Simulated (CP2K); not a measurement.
# Near-edge X-ray absorption of cyanocyclopropane by TDDFT

Aim: the absorption lines of gas-phase cyanocyclopropane (N K edge), atom by atom, and how they depend on functional, basis and the core-level correction.

Method: linear-response TDDFT with core-valence separation, all-electron GAPW, in CP2K 2026.2.

Report form: the programs' logs are mostly left out.

### 1. The structure

Bond lengths: N1–C2 1.160 Å, C2–C3 1.436 Å, C3–C4 1.509 Å, C3–C5 1.509 Å, C4–C5 1.501 Å, C3–H6 1.085 Å, C4–H7 1.085 Å, C4–H8 1.084 Å, C5–H9 1.085 Å, C5–H10 1.084 Å. Angles: N1–C2–C3 180.0°, C2–C3–C4 119.3°, C2–C3–C5 119.3°, C2–C3–H6 114.6°, C4–C3–C5 59.7°, C4–C3–H6 116.6°, C5–C3–H6 116.6°, C3–C4–C5 60.2°, C3–C4–H7 118.9°, C3–C4–H8 117.8°, C5–C4–H7 117.9°, C5–C4–H8 118.0°, H7–C4–H8 113.9°, C3–C5–C4 60.2°.

### 2. Relaxing the start structure

The start structure is a rough guess, built from the bonding pattern.

run.inp

```
&GLOBAL
  PROJECT mol
  RUN_TYPE GEO_OPT
  PRINT_LEVEL LOW
  PREFERRED_DIAG_LIBRARY SCALAPACK
&END GLOBAL
&MOTION
  &GEO_OPT
    OPTIMIZER BFGS
    MAX_ITER 60
    MAX_FORCE 6.0E-4
    MAX_DR 6.0E-3
    RMS_DR 3.0E-3
  &END GEO_OPT
&END MOTION
&FORCE_EVAL
  &DFT
    BASIS_SET_FILE_NAME BASIS_MOLOPT_UZH
    POTENTIAL_FILE_NAME POTENTIAL_UZH
    CHARGE 0
    &MGRID
      CUTOFF 320
      REL_CUTOFF 40
    &END MGRID
    &SCF
      EPS_SCF 1.0E-6
      MAX_SCF 60
    &END SCF
    &XC
      &XC_FUNCTIONAL PBE
      &END XC_FUNCTIONAL
    &END XC
  &END DFT
  &SUBSYS
    &CELL
      ABC 12 12 12
      PERIODIC XYZ
    &END CELL
    &TOPOLOGY
      &CENTER_COORDINATES
      &END CENTER_COORDINATES
    &END TOPOLOGY
    &COORD
      N     2.796800   -0.389600   -0.103500
      C     1.688600   -0.240300    0.204300
      C     0.316300   -0.055400    0.585200
      C    -0.774700   -0.644400   -0.275300
      C    -0.566600    0.842100   -0.247100
      H     0.141000   -0.051100    1.656200
      H    -0.499000   -1.177800   -1.179000
      H    -1.650700   -1.045600    0.222000
      H    -0.150400    1.312500   -1.131900
      H    -1.301400    1.449600    0.269200
    &END COORD
    &KIND N
      BASIS_SET TZV2P-MOLOPT-PBE-GTH-q5
      POTENTIAL GTH-PBE-q5
    &END KIND
    &KIND C
      BASIS_SET TZV2P-MOLOPT-PBE-GTH-q4
      POTENTIAL GTH-PBE-q4
    &END KIND
    &KIND H
      BASIS_SET TZV2P-MOLOPT-PBE-GTH-q1
      POTENTIAL GTH-PBE-q1
    &END KIND
  &END SUBSYS
&END FORCE_EVAL
```

Command:

```bash
$ OMP_NUM_THREADS=2 cp2k.psmp -i run.inp -o run.out
```

Elapsed: 3.8 min, on 2 threads of Arm Neoverse V1, shared host; peak memory 1 GiB; 6.4 min of CPU time.

The optimisation converged. Bond lengths (Å): N1–C2 1.166, C2–C3 1.436, C3–C4 1.525, C3–C5 1.525, C4–C5 1.500, C–H 1.088 to 1.090.

### 3. N K edge, PBEh(45%), aug-cc-pVDZ

One atom of each bonding pattern is excited: N1 (bonded to C).

run.inp

```
&GLOBAL
  PROJECT mol
  RUN_TYPE ENERGY
  PRINT_LEVEL LOW
  PREFERRED_DIAG_LIBRARY SCALAPACK
&END GLOBAL
&FORCE_EVAL
  &DFT
    BASIS_SET_FILE_NAME EMSL_BASIS_SETS
    POTENTIAL_FILE_NAME POTENTIAL
    AUTO_BASIS RI_XAS MEDIUM
    CHARGE 0
    &MGRID
      CUTOFF 300
      REL_CUTOFF 50
      NGRIDS 5
    &END MGRID
    &QS
      METHOD GAPW
    &END QS
    &POISSON
      PERIODIC NONE
      PSOLVER WAVELET
    &END POISSON
    &SCF
      SCF_GUESS ATOMIC
      EPS_SCF 1.0E-07
      MAX_SCF 60
    &END SCF
    &XC
      &XC_FUNCTIONAL
        &HYB_GGA_XC_PBEH
          _BETA 0.45
        &END HYB_GGA_XC_PBEH
      &END XC_FUNCTIONAL
      &HF
        FRACTION 0.45
        &MEMORY
          MAX_MEMORY 4800
        &END MEMORY
      &END HF
    &END XC
    &XAS_TDP
      &DONOR_STATES
        DEFINE_EXCITED BY_INDEX
        ATOM_LIST 1
        STATE_TYPES 1s
        N_SEARCH 5
        LOCALIZE
      &END DONOR_STATES
      TAMM_DANCOFF T
      N_EXCITED 30
      GRID N 150 200
      &KERNEL
        RI_REGION 3
        &XC_FUNCTIONAL
          &HYB_GGA_XC_PBEH
            _BETA 0.45
          &END HYB_GGA_XC_PBEH
        &END XC_FUNCTIONAL
        &EXACT_EXCHANGE
          FRACTION 0.45
        &END EXACT_EXCHANGE
      &END KERNEL
    &END XAS_TDP
    &LOCALIZE
    &END LOCALIZE
  &END DFT
  &SUBSYS
    &CELL
      ABC 13 13 13
      PERIODIC NONE
    &END CELL
    &TOPOLOGY
      &CENTER_COORDINATES
      &END CENTER_COORDINATES
    &END TOPOLOGY
    &COORD
      N     2.800238   -0.358157   -0.079801
      C     1.682407   -0.224179    0.225107
      C     0.303968   -0.057055    0.589625
      C    -0.782090   -0.646895   -0.304581
      C    -0.589270    0.840074   -0.261222
      H     0.119580   -0.063001    1.663712
      H    -0.449968   -1.181236   -1.191917
      H    -1.643229   -1.078520    0.201700
      H    -0.126518    1.322420   -1.119398
      H    -1.315118    1.446550    0.276775
    &END COORD
    &KIND N
      BASIS_SET aug-cc-pVDZ
      POTENTIAL ALL
    &END KIND
    &KIND C
      BASIS_SET aug-cc-pVDZ
      POTENTIAL ALL
    &END KIND
    &KIND H
      BASIS_SET aug-cc-pVDZ
      POTENTIAL ALL
    &END KIND
  &END SUBSYS
&END FORCE_EVAL
```

Elapsed: 65 s, on 2 threads; peak memory 1.6 GiB.

160 basis functions. The leading line of an atom is its first one with 35 % of the strongest within 2.5 eV of its lowest line over the strength cut. The first lines with a strength over 0.0015, states within 0.01 eV together:

| atom | energy (eV) | states | strength, one atom |
| --- | --- | --- | --- |
| N1 (bonded to C) | 395.53 | 1 | 0.0550 |
|  | 395.87 | 1 | 0.0521 |
|  | 400.66 | 1 | 0.0042 |
|  | 401.53 | 1 | 0.0054 |
|  | 402.06 | 1 | 0.0024 |
|  | 402.25 | 1 | 0.0023 |
|  | 403.41 | 1 | 0.0028 |

On this uncorrected scale the thresholds (GW2X ionisation energy less its shift, from the run below) lie at N1 400.5 eV; lines above them are discretised continuum.

Broadened with Gaussians of full width 0.5 eV, alike atoms added (oscillator strength per eV; rows of zeros left out):

| E (eV) | sum |
| --- | --- |
| 395.00 | 0.005 |
| 395.25 | 0.045 |
| 395.50 | 0.124 |
| 395.75 | 0.144 |
| 396.00 | 0.089 |
| 396.25 | 0.020 |
| 396.50 | 0.001 |
| 399.00 | 0.001 |
| 399.25 | 0.001 |
| 399.50 | 0.001 |
| 399.75 | 0.001 |
| 400.25 | 0.001 |
| 400.50 | 0.007 |
| 400.75 | 0.010 |
| 401.00 | 0.006 |
| 401.25 | 0.007 |
| 401.50 | 0.011 |
| 401.75 | 0.008 |
| 402.00 | 0.008 |
| 402.25 | 0.008 |
| 402.50 | 0.004 |
| 402.75 | 0.001 |
| 403.00 | 0.001 |
| 403.25 | 0.004 |
| 403.50 | 0.005 |
| 403.75 | 0.003 |
| 404.00 | 0.004 |
| 404.25 | 0.008 |
| 404.50 | 0.020 |
| 404.75 | 0.023 |
| 405.00 | 0.010 |
| 405.25 | 0.005 |

### 4. GW2X correction, N K edge

Changed: GW2X switched on. The orbitals of the earlier run with this functional and basis are copied in, so most of the SCF is skipped.

Edit run.inp of step 3 so:

```diff
@@ -25,3 +25,3 @@
     &SCF
-      SCF_GUESS ATOMIC
+      SCF_GUESS RESTART
       EPS_SCF 1.0E-07
@@ -64,2 +64,4 @@
       &END KERNEL
+      &GW2X
+      &END GW2X
     &END XAS_TDP
```

It took 18 s on 2 threads; peak memory 1.6 GiB; 29 s of CPU time.

The closing ENERGY line (-208.805 Ha) differs from the SCF total energy (-209.929 Ha); it is printed after the GW2X step and isn't used here.

Against PBEh(45%) in aug-cc-pVDZ, the leading line moves by +5.41 eV, to 400.94 eV.

| atom | GW2X shift (eV) | core ionisation energy (eV) | leading line (eV) | term value (eV) |
| --- | --- | --- | --- | --- |
| N1 | 5.42 | 405.93 | 400.94 | 4.99 |

### 5. Another functional, N K edge

Changed: functional from PBEh(45%) to PBEh(60%).

Edit run.inp of step 3 so:

```diff
@@ -32,3 +32,3 @@
         &HYB_GGA_XC_PBEH
-          _BETA 0.45
+          _BETA 0.60
         &END HYB_GGA_XC_PBEH
@@ -36,3 +36,3 @@
       &HF
-        FRACTION 0.45
+        FRACTION 0.6
         &MEMORY
@@ -57,3 +57,3 @@
           &HYB_GGA_XC_PBEH
-            _BETA 0.45
+            _BETA 0.60
           &END HYB_GGA_XC_PBEH
@@ -61,3 +61,3 @@
         &EXACT_EXCHANGE
-          FRACTION 0.45
+          FRACTION 0.6
         &END EXACT_EXCHANGE
```

It took 63 s on 2 threads; peak memory 1.6 GiB.

Against PBEh(45%) in aug-cc-pVDZ, the leading line moves by +4.67 eV, to 400.20 eV; the strength of N1's goes from 0.0550 to 0.0622. The next line of N1 over the strength cut lies 0.41 eV higher, against 0.34.

### 6. GW2X on another functional, N K edge

Changed: functional from PBEh(45%) to PBEh(60%) and GW2X switched on. The orbitals of the earlier run with this functional and basis are copied in, so most of the SCF is skipped.

Edit run.inp of step 3 so:

```diff
@@ -25,3 +25,3 @@
     &SCF
-      SCF_GUESS ATOMIC
+      SCF_GUESS RESTART
       EPS_SCF 1.0E-07
@@ -32,3 +32,3 @@
         &HYB_GGA_XC_PBEH
-          _BETA 0.45
+          _BETA 0.60
         &END HYB_GGA_XC_PBEH
@@ -36,3 +36,3 @@
       &HF
-        FRACTION 0.45
+        FRACTION 0.6
         &MEMORY
@@ -57,3 +57,3 @@
           &HYB_GGA_XC_PBEH
-            _BETA 0.45
+            _BETA 0.60
           &END HYB_GGA_XC_PBEH
@@ -61,5 +61,7 @@
         &EXACT_EXCHANGE
-          FRACTION 0.45
+          FRACTION 0.6
         &END EXACT_EXCHANGE
       &END KERNEL
+      &GW2X
+      &END GW2X
     &END XAS_TDP
```

Elapsed: 18 s, on 2 threads; peak memory 1.6 GiB; 30 s of CPU time.

The closing ENERGY line (-208.810 Ha) differs from the SCF total energy (-209.945 Ha); it is printed after the GW2X step and isn't used here.

Against PBEh(45%) in aug-cc-pVDZ, the leading line moves by +3.71 eV, to 399.24 eV. The next line of N1 over the strength cut lies 0.41 eV higher, against 0.34.

| atom | GW2X shift (eV) | core ionisation energy (eV) | leading line (eV) | term value (eV) |
| --- | --- | --- | --- | --- |
| N1 | -0.95 | 406.10 | 399.24 | 6.86 |

### 7. Another basis, N K edge

Changed: basis from aug-cc-pVDZ to 6-31G*.

Edit run.inp of step 3 so:

```diff
@@ -90,3 +90,3 @@
     &KIND N
-      BASIS_SET aug-cc-pVDZ
+      BASIS_SET 6-31G*
       POTENTIAL ALL
@@ -94,3 +94,3 @@
     &KIND C
-      BASIS_SET aug-cc-pVDZ
+      BASIS_SET 6-31G*
       POTENTIAL ALL
@@ -98,3 +98,3 @@
     &KIND H
-      BASIS_SET aug-cc-pVDZ
+      BASIS_SET 6-31G*
       POTENTIAL ALL
```

Wall time 38 s (2 threads); peak memory 1.2 GiB; 55 s of CPU time.

Against PBEh(45%) in aug-cc-pVDZ, the leading line moves by +0.06 eV, to 395.59 eV.

| atom | energy (eV) | states | strength, one atom |
| --- | --- | --- | --- |
| N1 (bonded to C) | 395.59 | 1 | 0.0543 |
|  | 395.93 | 1 | 0.0513 |
|  | 401.18 | 1 | 0.0091 |
|  | 403.18 | 1 | 0.0022 |

### 8. The N K edge level by level

| level | exact exchange (%) | N1 (eV) |
| --- | --- | --- |
| PBEh(45%) | 45 | 395.53 |
| PBEh(60%) | 60 | 400.20 |
| PBEh(45%) + GW2X | 45 | 400.94 |
| PBEh(60%) + GW2X | 60 | 399.24 |

Leading lines.

### 9. What came out

```
N 1s ionisation energy, PBEh(45%) + GW2X  : N1 405.93 eV
N K edge, leading lines, PBEh(45%) + GW2X : N1 400.94 eV
```

**Reading.** With GW2X the ionisation energy of N1 follows the functional less (405.93 and 406.10 eV) than the term value does (4.99 and 6.86 eV). At the N K edge the leading line of N1 moves from 395.5 eV (PBEh(45%)) to 400.2 eV (PBEh(60%)); with GW2X it lies at 400.9 eV (PBEh(45%)) and 399.2 eV (PBEh(60%)). Lines are vertical, at one geometry, with no vibrational structure. GW2X ionisation energies and lines can be off by 1 to 2 eV either way, and a good line position may hide errors that cancel. These values hold no scalar relativity, about 0.2 eV for N 1s. Rydberg lines, and the discretised continuum above threshold, depend on the basis and the box.

[Logs are printed without paths, hosts, clocks, repeated set-up lines and the standing remarks that a program may print on its own settings, such as how far it seeks lower states.]

[Hosts, paths, dates, database ids (printed as entryN), source tags and the programs' standing remarks are cut or masked in the printed files.]
